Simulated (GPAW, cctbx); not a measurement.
# BaS: what bonding does to one electron reflection, worked out

BaS, Fm-3m (no. 225), a = 6.4439 Å, b = 6.4439 Å, c = 6.4439 Å, α = 90.00°, β = 90.00°, γ = 90.00°.

| atom | mult. | x | y | z |
| --- | --- | --- | --- | --- |
| Ba1 | 4 | 0 | 0 | 0 |
| S1 | 4 | 1/2 | 0 | 0 |

The structure was built from the rock-salt structure type, with a starting volume within about 10 % of a database entry's, and then relaxed; it need not be the stable form.

A DFT run (GPAW, PBE, 450 eV, 5×5×5 k-points, Fermi–Dirac width 0.05 eV) gives the static X-ray structure factor of 111 as 142.303 e for the conventional cell; superposed free atoms give 143.195 e. **Problem.** Find the Fourier component V of the crystal potential and the two-beam extinction distance at 80 kV in both cases, then the holographic phase shift per nanometre.

## Step 1: Geometry

The cell volume is Ω = 267.58 Å³ and d(111) = 3.7204 Å, so g = 1/d = 0.2688 Å⁻¹.

## Step 2: The nuclei

Electrons feel nuclei as well as electrons, so the nuclear charges are summed with the same phases.

Phase sums Σ exp(2πi h·x), turned so that the total is real and positive: Ba +4.000, S -4.000. Then F_Z = 56 × (+4.000) + 16 × (-4.000) = 160.00 e. The electron term has the same sign for this reflection.

## Step 3: Mott–Bethe

Poisson's equation, term by term, gives V = (e/4πε₀)(F_Z − F)/(πΩg²), with e/4πε₀ = 14.3996 V Å.

The prefactor is 14.3996 × 3.7204²/(π × 267.58) = 0.23710 V per electron. Free atoms: (160.00 − 143.195) × 0.23710 = 3.984 V. Crystal: (160.00 − 142.303) × 0.23710 = 4.196 V. F changes by -0.62 % and V by +5.3 %: the same 0.89 e is measured against F_Z − F = 16.8 e in place of F = 143.2 e.

## Step 4: Extinction distance

In the two-beam case ξ = 1/(λU) with U = 2γm₀eV/h², that is ξ = 150.41 V Å²/(γλV).

At 80 kV, λ = 0.04176 Å and γ = 1.1566. Free atoms: ξ = 782 Å. Crystal: ξ = 742 Å. The thickness fringes go as sin²(πt/ξ), so the two patterns slip by a quarter of a period when t|1/ξ₁ − 1/ξ₀| = 1/4, at t ≈ 368 nm. Thermal motion, absorption and many-beam coupling, left out here, change a real pattern.

## Step 5: Phase shift

A slab run (normal [001], unrelaxed) gives a mean inner potential of 11.89 V; free atoms give 15.93 V. The phase shift is φ = C_E V₀ t, with C_E = (2π/λE)(E + m₀c²)/(E + 2m₀c²).

C_E = 10.087 × 10⁻³ rad/(V nm). The shift is 0.1199 rad/nm in the crystal and 0.1607 rad/nm for free atoms. A sample 50 nm thick gives φ = 6.00 rad; read with the free-atom value it would seem 37.3 nm thick.

## Step 6: Answer

V(111) is 4.20 V against 3.98 V, and ξ is 742 against 782 Å. The phase shift is 0.120 rad/nm, and free atoms would misjudge a thickness by -25 %. Limits: static atoms, two beams.

Wall times in the study that this comes from, which may hold more runs than are used here (BaS), on shared hosts:

| program | run | level | atoms | k-mesh | cutoff | hardware | wall time |
| --- | --- | --- | --- | --- | --- | --- | --- |
| GPAW | relaxation | PBE | 2 | 4×4×4 | 570 eV | 4 MPI ranks of Arm Neoverse V1 | 10 s |
| GPAW | SCF and density | PBE | 2 | 5×5×5 | 450 eV | 4 MPI ranks of Arm Neoverse V1 | 5.1 s |
| cctbx | structure factors | – | – | – | – | 1 thread of Arm Neoverse V1 | 0.31 s |
| GPAW | slab of the crystal | PBE | – | 3×3×1 | 450 eV | 4 MPI ranks of Arm Neoverse V1 | 35 s |

Each time is that of one step. Some steps read the files of earlier runs, which need not all be listed here.
